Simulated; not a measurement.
# 1T-SiSTe bilayer (like faces together) in a perpendicular field

What dipole does a perpendicular field induce in the 1T-SiSTe bilayer (like faces together)? A positive field points along +c.

Calculated with an electronic-structure code; plane-wave DFT, LDA, built-in PAW, in the first sound run; inputs show where later runs differ.

This is a report of a sequence of runs, with most program output left out.

## 1. Set-up

The cell holds 6 atoms: 2 Te, 2 Si and 2 S. Cell: a = 3.361 Å, b = 3.361 Å, c = 46.210 Å, α = 90.0°, β = 90.0°, γ = 120.0°. Regions: layer 1: 1T-SiSTe, 3 atoms (1 Te, 1 Si and 1 S); layer 2: 1T-SiSTe, 3 atoms (1 Te, 1 Si and 1 S). Vacuum lies along c.

## 2. Relaxing the slab

The starting cell is a guess, so the in-plane lattice and the atoms are relaxed first, with the slab cut off from its images along the normal.

Input file input.yaml:

```yaml
crystal:
  lattice:
    - [3.3612985, 0.0, 0.0]
    - [-1.68064925, 2.9109698907, 0.0]
    - [0.0, 0.0, 46.2095576966]
  atoms:
    - { symbol: Te, position: [0.6666666667, 0.3333333333, 0.4176625132] }
    - { symbol: Si, position: [0.0, 0.0, 0.4481832913] }
    - { symbol: S, position: [0.3333333333, 0.6666666667, 0.4675391829] }
    - { symbol: Te, position: [0.0, 0.0, 0.5823374868] }
    - { symbol: Si, position: [0.3333333333, 0.6666666667, 0.5518167087] }
    - { symbol: S, position: [0.6666666667, 0.3333333333, 0.5324608171] }
  periodic: [true, true, false]
kpoints:
  mp_grid: { grid: [12, 12, 1] }
hamiltonian:
  xc: lda
scf:
  occupations: { method: fermi_dirac, width: 0.05 }
  convergence: { dr2_threshold: 1.0e-09 }
relax:
  f_tol: 0.004
  max_steps: 90
  cell: {}
output:
  write_potential: true
  write_density: true
  volumetric_format: npy
```

Launch:

```console
> dft run input.yaml --threads 4 --pin off --max-ram 6144MiB --backend cpu --events-out ev --progress --plain --runs-dir out
```

It took 68 s on 4 threads of Arm Neoverse V1, shared host; peak memory 0.82 GiB; 4.4 min of CPU time.

Step by step:

```csv
step,energy less that of the first step (eV),largest force component (eV/Å),volume (Å³)
1,0.0000,5.4389,452.14
2,-3.0814,2.5187,462.92
3,-3.8278,0.3945,460.92
4,-3.9690,0.2852,466.68
5,-4.0302,0.0901,477.62
6,-4.0335,0.0326,480.98
7,-4.0342,0.0179,480.46
8,-4.0346,0.0033,480.06
9*,-4.0366,0.0031,480.06
```

Relaxation steps marked * repeat the geometry before them on a plane-wave basis chosen anew for their cell, so energy and pressure can jump there.

Forces are held to the 6 operations that the run works with; a distortion that breaks them can't arise in this run.

```csv
cell as run,before,after,change
a (Å),3.361,3.463,+3.0 %
b (Å),3.361,3.463,+3.0 %
```

The atoms that moved most (Å, along periodic axes as changes of fractional coordinates times the final cell, across vacuum about the mean position):

```csv
atom,dx,dy,dz,length
Te4,0.000,0.000,0.675,0.675
Te1,0.000,0.000,-0.672,0.672
Si2,0.000,0.000,-0.329,0.329
Si5,0.000,0.000,0.328,0.328
S6,0.000,0.000,-0.011,0.011
S3,0.000,0.000,0.008,0.008
```

Final coordinates:

```xyz
6
Lattice="3.4635 0.0000 0.0000 -1.7317 2.9995 0.0000 0.0000 0.0000 46.2096" Properties=species:S:1:pos:R:3
Te    1.7317    0.9998   18.6284
Si    0.0000    0.0000   20.3813
S     0.0000    1.9996   21.6128
Te    0.0000    0.0000   27.5848
Si    0.0000    1.9996   25.8272
S     1.7317    0.9998   24.5942
```

Numbers from this step:

```
energy at zero smearing : -16611.6996 eV
```

The lattice constant a goes from 3.361 to 3.463 Å.

## 3. Atoms held, field 0, start network

A sawtooth potential applies the field, turning back in the middle of the vacuum. With the dipole correction the typed value is the field outside the slab. The induced dipole is small, so the SCF threshold is tight.

The cell differs from the one that the last finished run ended in (c 46.210 → 26.956 Å).

Input file input.yaml:

```yaml
crystal:
  lattice:
    - [3.4634931752, 0.0, 0.0]
    - [-1.7317465876, 2.9994730755, 0.0]
    - [0.0, 0.0, 26.9564249314]
  atoms:
    - { symbol: Te, position: [0.6666666667, 0.3333333333, 0.3338721668] }
    - { symbol: Si, position: [0.0, 0.0, 0.3989006409] }
    - { symbol: S, position: [0.3333333333, 0.6666666667, 0.444584665] }
    - { symbol: Te, position: [0.0, 0.0, 0.6661278332] }
    - { symbol: Si, position: [0.3333333333, 0.6666666667, 0.600924172] }
    - { symbol: S, position: [0.6666666667, 0.3333333333, 0.5551833296] }
kpoints:
  mp_grid: { grid: [18, 18, 1] }
  band_path:
    path: [[0, 0, 0], [0.5, 0, 0], [0.33333333, 0.33333333, 0], [0, 0, 0]]
    npoints: 16
hamiltonian:
  xc: lda
scf:
  occupations: { method: fermi_dirac, width: 0.05 }
  convergence: { dr2_threshold: 1.0e-10 }
efield:
  axis: 3
  dipole_correction: true
  ramp_position: 0.97
  ramp_width: 0.06
  amplitude: 0
output:
  dos: { projected: true, e_range: [-6, 5] }
  bader: true
  write_potential: true
  write_density: true
  volumetric_format: npy
  elf: true
```

The job ended after 26 s (4 threads; peak memory 0.74 GiB).

This step gave:

- energy at zero smearing: -16611.7056 eV
- work function, upper face: 4.549 eV
- dipole along the normal: -8.93e-4 e·Å

Running mean over a fixed 2.7 Å (it still follows the layers) of the planar mean; the ramp of the sawtooth is left out. Electron's electrostatic potential energy less the Fermi level against z:

z (Å), electron's electrostatic potential energy less the Fermi level (eV) and a bar from the least value:
```
      3.5       4.53 ##############################
      4.0       4.53 ##############################
      4.5       4.53 ##############################
      5.0       4.53 ##############################
      5.5       4.51 ##############################
      6.0       4.45 ##############################
      6.5       4.19 #############################
      7.0       3.18 ###########################
      7.5       1.80 #######################
      8.0       0.79 #####################
      8.5      -0.88 #################
      9.0      -2.53 #############
      9.5      -4.52 ########
     10.0      -5.72 #####
     10.5      -7.10 ##
     11.0      -7.74 
     11.5      -7.17 #
     12.0      -4.97 #######
     12.5      -2.24 #############
     13.0      -0.31 ##################
     13.5       0.28 ####################
     14.0      -0.44 ##################
     14.5      -2.48 #############
     15.0      -5.22 ######
     15.5      -7.26 #
     16.0      -7.71 
     16.5      -6.94 ##
     17.0      -5.58 #####
     17.5      -4.33 ########
     18.0      -2.34 #############
     18.5      -0.71 #################
     19.0       0.91 #####################
     19.5       1.91 ########################
     20.0       3.32 ###########################
     20.5       4.25 #############################
     21.0       4.48 ##############################
     21.5       4.53 ##############################
     22.0       4.55 ##############################
     22.5       4.55 ##############################
     23.0       4.55 ##############################
     23.5       4.55 ##############################
```

The density of states has structure finer than the step of the table below, so its rows give means over 0.2 eV, whole bins alone (the curve runs from -6 to 1.99 eV). Peaks (eV: height): -4.18: 8.47, -3.77: 9.08, -2.88: 5.95, -2.55: 5.76, -2.28: 10.2, -2.06: 6.12, -1.95: 8.04.

Table of density of states by energy, zero at the Fermi level; means over each step:

```csv
energy (eV),density of states (states/eV a cell)
-5.8,1.78
-5.6,2.86
-5.4,2.50
-5.2,2.73
-5.0,2.75
-4.8,3.01
-4.6,2.98
-4.4,3.69
-4.2,5.33
-4.0,3.84
-3.8,4.83
-3.6,2.50
-3.4,2.04
-3.2,1.90
-3.0,3.10
-2.8,3.92
-2.6,3.83
-2.4,5.30
-2.2,4.11
-2.0,4.72
-1.8,4.52
-1.6,2.65
-1.4,2.06
-1.2,2.05
-1.0,2.19
-0.8,1.97
-0.6,1.86
-0.4,1.97
-0.2,2.00
0.0,2.02
0.2,2.21
0.4,2.63
0.6,3.44
0.8,2.06
1.0,1.71
1.2,1.61
1.4,1.65
1.6,2.13
1.8,1.37
```

Projected DOS per atom over height of the atomic layer and energy from the Fermi level. Layers: Te Si S S Si Te from below.

Ten even steps from '0' (0.08 states/eV) to '9' (1.29 states/eV), each cell a mean:
```
010010
121121
121121
231132
431123
310013
310013
400004
501104
401105
905509
917609
805507
415615
103301
226623
338933
337633
225522
224422
224322
112211
```
Columns: height of the atomic layer (Å) from 9 to 18.0 (not evenly spaced); rows upwards: energy from the Fermi level (eV) from -5.96 to 1.96.

Electronic bands along the path, in eV, zero at the Fermi level:

```csv
point,band 23,band 24,band 25,band 26,band 27,band 28,band 29,band 30
Γ,0.53,0.53,0.56,0.56,0.90,1.24,3.29,3.30
halfway,-2.60,-1.81,-0.21,-0.15,0.76,0.88,3.19,3.28
M,-2.38,-2.14,-0.93,-0.84,-0.83,-0.62,2.45,2.72
halfway,-2.53,-2.31,-2.02,-1.95,0.43,0.50,3.39,3.59
K,-2.71,-2.67,-1.92,-1.84,0.45,0.51,3.59,3.70
halfway,-2.38,-2.33,-1.44,-1.01,1.57,1.70,3.37,3.47
Γ,0.53,0.53,0.56,0.56,0.90,1.24,3.29,3.30
```

ELF in the ca plane at fractional y = 0.000, with atoms of Si and Te within 0.2 Å of it. It is the smooth field of the valence electrons, not physical close to the nuclei.

Values, 5 rows by 16 columns, each cell a mean:
```
0.00 0.00 0.00 0.00 0.00 0.04 0.15 0.30 0.55 0.46 0.25 0.03 0.07 0.12 0.22 0.42
0.00 0.00 0.00 0.00 0.01 0.21 0.55 0.53 0.51 0.55 0.60 0.17 0.38 0.60 0.45 0.52
0.00 0.00 0.00 0.00 0.02 0.32 0.66 0.52 0.34 0.43 0.72 0.26 0.54 0.81 0.60 0.39
0.00 0.00 0.00 0.00 0.01 0.15 0.45 0.50 0.58 0.58 0.50 0.12 0.28 0.45 0.36 0.54
0.00 0.00 0.00 0.00 0.00 0.02 0.08 0.24 0.49 0.40 0.20 0.02 0.04 0.06 0.20 0.37
```
Columns run along c (16.0 Å, from fractional 0.07 to 0.66 of the cell), rows up along a (3.5 Å). Atoms in or near the plane, at fractional coordinates: Si at (0.40, 0.00).

Valence density in the ca plane at fractional y = 0.000, with atoms of Si and Te within 0.2 Å of it. It is the smooth field of the valence electrons, not physical close to the nuclei.

Values in e/Å³, 5 rows by 16 columns, each cell a mean:
```
0.0 0.0 0.0 0.0 0.0 0.0 0.1 0.2 0.3 0.3 0.1 0.0 0.0 0.1 0.1 1.7
0.0 0.0 0.0 0.0 0.0 0.0 0.2 0.4 0.3 0.3 0.3 0.1 0.1 0.3 0.3 0.3
0.0 0.0 0.0 0.0 0.0 0.0 0.3 0.5 0.2 0.3 0.4 0.1 0.2 0.5 0.4 0.2
0.0 0.0 0.0 0.0 0.0 0.0 0.1 0.3 0.3 0.3 0.2 0.1 0.1 0.2 0.2 0.5
0.0 0.0 0.0 0.0 0.0 0.0 0.1 0.2 0.3 0.2 0.1 0.0 0.0 0.1 0.1 2.4
```
Columns run along c (16.0 Å, from fractional 0.07 to 0.66 of the cell), rows up along a (3.5 Å). Atoms in or near the plane, at fractional coordinates: Si at (0.40, 0.00).

Electrostatic potential energy in the ca plane at fractional y = 0.000, with atoms of Si and Te within 0.2 Å of it. With pseudopotentials it is smooth inside the atoms' cores, unlike the true potential.

Values in eV, 5 rows by 16 columns, each cell a mean:
```
  1 -21 -16   4   6   6   4   2  -8  -6   1   6   6   6   6   6
 -3  -2  -2   2   6   3   0  -1  -4  -5   5   6   6   6   6   6
 -8   2   0   0   6   2  -3  -4   2   3   6   6   6   6   6   6
 -1  -7  -5   3   6   4   2   0  -7  -9   4   6   6   6   6   6
  1 -24 -18   4   6   6   4   2  -5  -2   0   6   6   6   6   6
```
Columns run along c (16.0 Å, from fractional 0.34 to 0.93 of the cell; values clipped at the 3rd and 97th percentile), rows up along a (3.5 Å). Atoms in or near the plane, at fractional coordinates: Si at (0.40, 0.00), Te at (0.67, 0.00).

The work function of the upper face is 4.55 eV.

## 4. Atoms held, field 0.05 V/Å

input.yaml, as its differences from that of step 3:

```diff
@@ -27,6 +27,4 @@
   ramp_width: 0.06
-  amplitude: 0
+  amplitude: 0.05
 output:
-  dos: { projected: true, e_range: [-6, 5] }
-  bader: true
   write_potential: true
@@ -34,2 +32 @@
   volumetric_format: npy
-  elf: true
```

The job ended after 17 s (4 threads; peak memory 0.73 GiB; 66 s of CPU time).

The dipole is 0.0325 e·Å.

## 5. Atoms held, field -0.05 V/Å

input.yaml, as its differences from that of step 4:

```diff
@@ -27,3 +27,3 @@
   ramp_width: 0.06
-  amplitude: 0.05
+  amplitude: -0.05
 output:
```

It took 17 s on 4 threads; peak memory 0.72 GiB.

The dipole is -0.0343 e·Å.

## 6. Single point, field 0.1 V/Å

input.yaml, as its differences from that of step 5:

```diff
@@ -25,5 +25,5 @@
   dipole_correction: true
-  ramp_position: 0.97
-  ramp_width: 0.06
-  amplitude: -0.05
+  ramp_position: 0.9659
+  ramp_width: 0.0683
+  amplitude: 0.1
 output:
```

It took 17 s on 4 threads; peak memory 0.73 GiB; 66 s of CPU time.

The dipole is 0.0659 e·Å.

## 7. Atoms held, field 0.2 V/Å

input.yaml, as its differences from that of step 6:

```diff
@@ -27,3 +27,3 @@
   ramp_width: 0.0683
-  amplitude: 0.1
+  amplitude: 0.2
 output:
```

Elapsed: 17 s, on 4 threads; peak memory 0.73 GiB; 65 s of CPU time.

The dipole is 0.133 e·Å.

## 8. Single point, field 0.3 V/Å

input.yaml, as its differences from that of step 7:

```diff
@@ -25,6 +25,8 @@
   dipole_correction: true
-  ramp_position: 0.9659
-  ramp_width: 0.0683
-  amplitude: 0.2
+  ramp_position: 0.9632
+  ramp_width: 0.0736
+  amplitude: 0.3
 output:
+  dos: { projected: true, e_range: [-6, 5] }
+  bader: true
   write_potential: true
@@ -32 +34,2 @@
   volumetric_format: npy
+  elf: true
```

The job ended after 27 s (4 threads; peak memory 0.73 GiB; 1.8 min of CPU time).

The dipole is 0.199 e·Å.

## 9. Response, atoms held

This step: plane-wave DFT, LDA, built-in PAW; response to a field along the normal, atoms held.

The dipoles give the slope, and the difference of two potentials shows where the field is screened.

Numbers from this step:

```yaml
equivalent_conductor_thickness_p_eps_0ae: 11.63 Å
distance_between_the_outer_atoms: 8.956 Å
```

Table of dipole of the cell by applied field:

```csv
applied field (V/Å),dipole of the cell (e·Å)
-0.050,-0.0343
0.000,-8.9e-4
0.050,0.0325
0.100,0.0659
0.200,0.133
0.300,0.199
```

Local field over the applied field, running mean. From the potentials at -0.05 and 0.05 V/Å; running mean over 2.5 Å. The local field over applied field by z:

```csv
z (Å),local field over applied field
4.5,0.998
5.0,0.992
5.5,0.978
6.0,0.940
6.5,0.859
7.0,0.722
7.5,0.552
8.0,0.376
8.5,0.212
9.0,0.0893
9.5,0.0315
10.0,0.00991
10.5,0.00148
11.0,0.00318
11.5,0.00810
12.0,0.0103
12.5,0.0149
13.0,0.0201
13.5,0.0211
14.0,0.0206
14.5,0.0158
15.0,0.0123
15.5,0.0103
16.0,0.00527
16.5,0.00396
17.0,0.0125
17.5,0.0344
18.0,0.0965
18.5,0.224
19.0,0.390
19.5,0.567
20.0,0.735
20.5,0.869
21.0,0.945
21.5,0.980
22.0,0.993
22.5,0.998
```

Electrons, planar mean, per unit field. The induced electron density by z:

```csv
z (Å),induced electron density (e/Å³ per V/Å)
4.5,1.0e-5
5.0,3.3e-5
5.5,1.0e-4
6.0,3.0e-4
6.5,7.9e-4
7.0,0.00178
7.5,0.00308
8.0,0.00303
8.5,0.00106
9.0,7.5e-4
9.5,5.2e-4
10.0,-3.5e-4
10.5,-3.6e-4
11.0,2.9e-4
11.5,1.5e-5
12.0,8.3e-5
12.5,-2.2e-4
13.0,-2.9e-4
13.5,-1.4e-6
14.0,2.9e-4
14.5,1.9e-4
15.0,-6.2e-5
15.5,-7.6e-5
16.0,-3.0e-4
16.5,4.4e-4
17.0,3.0e-4
17.5,-4.9e-4
18.0,-7.6e-4
18.5,-0.00117
19.0,-0.00315
19.5,-0.00300
20.0,-0.00168
20.5,-7.2e-4
21.0,-2.7e-4
21.5,-9.2e-5
22.0,-3.0e-5
22.5,-9.2e-6
```

By hand: between -0.05 and 0.05 V/Å the dipole changes by 0.06675 e·Å, a slope of 0.6675 e·Å²/V. A perfect conductor of thickness t has p = ε₀AEt, so t = 180.95 × 0.6675 / 10.389 = 11.63 Å (e/ε₀ = 180.95 V·Å, A in Å²).

The induced dipole is that of a conductor 11.63 Å thick.

## 10. Relaxing in the field, field 0.1 V/Å

This step: plane-wave DFT, LDA, built-in PAW.

Now the atoms may follow the field. A weak field makes forces of meV/Å to tens of meV/Å, so the force tolerance is set well below the usual one.

input.yaml, the sections that differ from step 8:

```yaml
kpoints:
  mp_grid: { grid: [12, 12, 1] }
efield:
  axis: 3
  dipole_correction: true
  ramp_position: 0.9659
  ramp_width: 0.0683
  amplitude: 0.1
relax:
  f_tol: 0.001
  max_steps: 60
output:
  write_potential: true
  write_density: true
  volumetric_format: npy
# crystal, hamiltonian, scf: as in step 8
```

The job ended after 16 s (4 threads; peak memory 0.57 GiB; 62 s of CPU time).

Hardly anything moved in the relaxation; the energy changed by under 0.2 meV an atom.

Numbers from this step:

```yaml
energy_at_zero_smearing: -16611.7027 eV
dipole_along_the_normal: 0.06529 e·Å
```

The relaxation took 5 steps and lowered the energy by 7.0e-6 eV; the largest force on the free atoms ends at 3.1e-5 eV/Å.

The dipole is 0.0653 e·Å.

## 11. Relaxing in the field, field -0.1 V/Å

The opposite sign, again from the field-free geometry; the difference of the two cancels what relaxes without a field.

input.yaml, as its differences from that of step 10:

```diff
@@ -24,3 +24,3 @@
   ramp_width: 0.0683
-  amplitude: 0.1
+  amplitude: -0.1
 relax:
```

It took 14 s on 4 threads; peak memory 0.56 GiB; 53 s of CPU time.

No atom moved by 0.005 Å in the relaxation.

This step gave:

```
energy at zero smearing : -16611.7031 eV
dipole along the normal : -0.06868 e·Å
```

The relaxation took 4 steps and lowered the energy by 5.4e-6 eV; the largest force on the free atoms ends at 6.9e-5 eV/Å.

The dipole is -0.0687 e·Å.

## 12. Response, atoms relaxed

This step: plane-wave DFT, LDA, built-in PAW; response to a field along the normal, atoms relaxed.

The same analysis on the two relaxed runs holds the ionic part too; their mesh is coarser, so small differences from the held value can come from that.

Numbers from this step:

- equivalent conductor thickness p/(ε₀AE): 11.67 Å
- distance between the outer atoms: 8.957 Å

Dipole of the cell against applied field:

```csv
applied field (V/Å),dipole of the cell (e·Å)
-0.1000,-0.0687
0.1000,0.0653
```

Local field over the applied field, running mean. From the potentials at -0.1 and 0.1 V/Å; running mean over 2.5 Å. Local field over applied field against z:

```csv
z (Å),local field over applied field
4.5,0.997
5.0,0.992
5.5,0.977
6.0,0.938
6.5,0.852
7.0,0.712
7.5,0.556
8.0,0.361
8.5,0.207
9.0,0.0740
9.5,0.0301
10.0,-0.0248
10.5,-0.00211
11.0,0.0317
11.5,0.0737
12.0,0.0267
12.5,0.0419
13.0,0.0347
13.5,-0.00147
14.0,-0.0106
14.5,0.0430
15.0,4.1e-4
15.5,-0.0269
16.0,-0.00240
16.5,-0.0465
17.0,-0.00633
17.5,0.00626
18.0,0.107
18.5,0.213
19.0,0.411
19.5,0.537
20.0,0.764
20.5,0.883
21.0,0.948
21.5,0.980
22.0,0.993
22.5,0.998
```

The induced electron density oscillates, so the rows of the table below give means over windows of 1 Å about each position, cut where the curve ends. Its maxima inside the range that stand out by 2 % of the span (Å: e/Å³ per V/Å): 8.7: 0.00588, 11.2: 0.00435, 14.0: -1.7e-4, 16.0: -3.8e-4, 18.3: 0.0158. Its minima: 9.4: -0.00420, 12.6: -0.00430, 15.3: -0.00125, 17.5: -0.0162, 19.5: -0.00223.

Electrons, planar mean, per unit field. The induced electron density by z; means over each step:

```csv
z (Å),induced electron density (e/Å³ per V/Å)
5,4.1e-5
6,3.6e-4
7,0.00196
8,0.00396
9,8.5e-4
10,-9.6e-4
11,0.00270
12,-6.7e-4
13,-0.00271
14,-3.0e-4
15,-8.5e-4
16,-6.2e-4
17,-0.00379
18,8.8e-4
19,9.6e-4
20,-0.00148
21,-3.0e-4
22,-3.6e-5
```

The induced dipole is that of a conductor 11.67 Å thick.

## 13. Same geometry, cutoff 420 eV, functional LDA

This step: plane-wave DFT, LDA, built-in PAW.

The geometry is kept and the functional is LDA; other changes against the main runs: SCF threshold 1.0e-10 → 1.0e-09 eV and k-mesh 18×18×1 → 6×6×1.

input.yaml, as its differences from that of step 11:

```diff
@@ -13,3 +13,3 @@
 kpoints:
-  mp_grid: { grid: [12, 12, 1] }
+  mp_grid: { grid: [6, 6, 1] }
 hamiltonian:
@@ -18,3 +18,3 @@
   occupations: { method: fermi_dirac, width: 0.05 }
-  convergence: { dr2_threshold: 1.0e-10 }
+  convergence: { dr2_threshold: 1.0e-09 }
 efield:
@@ -24,6 +24,3 @@
   ramp_width: 0.0683
-  amplitude: -0.1
-relax:
-  f_tol: 0.001
-  max_steps: 60
+  amplitude: 0.1
 output:
```

Wall time 2.5 s (4 threads); peak memory 0.52 GiB; 8.9 s of CPU time.

Numbers from this step:

```
energy at zero smearing : -16611.7196 eV
dipole along the normal : 0.06596 e·Å
```

The dipole is 0.0660 e·Å.

## 14. Same geometry, cutoff 420 eV, functional LDA (run 2)

The same run in the opposite field.

input.yaml, as its differences from that of step 13:

```diff
@@ -24,3 +24,3 @@
   ramp_width: 0.0683
-  amplitude: 0.1
+  amplitude: -0.1
 output:
```

Wall time 2.4 s (4 threads); peak memory 0.52 GiB.

The dipole is -0.0682 e·Å.

[end of part 1 of 2]

[Logs are printed without paths, hosts, clocks, repeated set-up lines and the standing remarks that a program may print on its own settings, such as how far it seeks lower states.]

[Hosts, paths, dates, database ids (printed as entryN), source tags and the programs' standing remarks are cut or masked in the printed files.]

[Maps of the electrostatic potential energy from the program leave out the sawtooth potential of an applied field or a dipole correction, so their vacuum need not be flat; planar profiles and work functions include it.]

[The density of states shown here was stored with 400 of the rows of the run's finer table, so its peaks can read low, often by over a quarter, or be missed, and its means over a window can be off by a tenth or more.]
